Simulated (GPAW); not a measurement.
As K ELNES/XANES of zinc-blende (GaAs)₁₋ₓ(AlAs)ₓ at x = 0.25 from DFT. The cell holds 16 atoms: 2 Al, 8 As and 6 Ga. Its edges and angles: a = 7.997 Å, b = 7.997 Å, c = 7.997 Å, α = 60.0°, β = 60.0°, γ = 60.0°. 16-atom zinc-blende cell, 2 of 8 Ga sites taken by Al at random, lattice constants typed for the ends and interpolated (Vegard), atoms relaxed. The calculation used X-ray absorption from dipole matrix elements to empty bands, plane-wave PAW PBE (and 2 further levels or steps) in GPAW 26.7.0, with absorber element As, edge K, core hole XCH, cutoff 400 eV, 3×3×3 k-mesh, smearing width 0.04 eV, charge keyword -1 e, hole distance 7.997 Å, k mesh spectrum 4×4×4, empty bands 185, core width tabulated 2.14 eV in one of its runs. The absorber and edge are As K, atom 6 of the ground-state input (counted from 1). The surroundings are 1 Al at 2.44 Å and 3 Ga at 2.45 Å (tetrahedral) and the highest intensity below 24 eV is 4.4 eV above the zero, height 1.48. It took 6 runs, 13 min in all on 4 MPI ranks of Arm Neoverse V2, shared host (the runs of this entry). The As K edge of atom 6, with 1 Al at 2.44 Å and 3 Ga at 2.45 Å (tetrahedral), has its highest intensity of the first 24 eV at 4.4 eV above the zero, 1.5 times the mean level of the first 20 eV (Gaussian full width 2.14 eV up to 4 eV, rising linearly to 3.5 eV at 25 eV). The script folds with a Gaussian, whereas the core hole's own line is a Lorentzian, so the onset is too steep and the first peak too high.

[Hosts, paths, dates, database ids (printed as entryN), source tags and the programs' standing remarks are cut or masked in the printed files.]

[Lists of maxima count a maximum above −3 eV only where it reaches 4 % of the highest in the window and stands out from its surroundings by 2 % of it (1.5 % where it reaches 55 %); shoulders and weaker maxima are passed over, and of the rest the first, up to two pre-edge ones and the few strongest are named.]
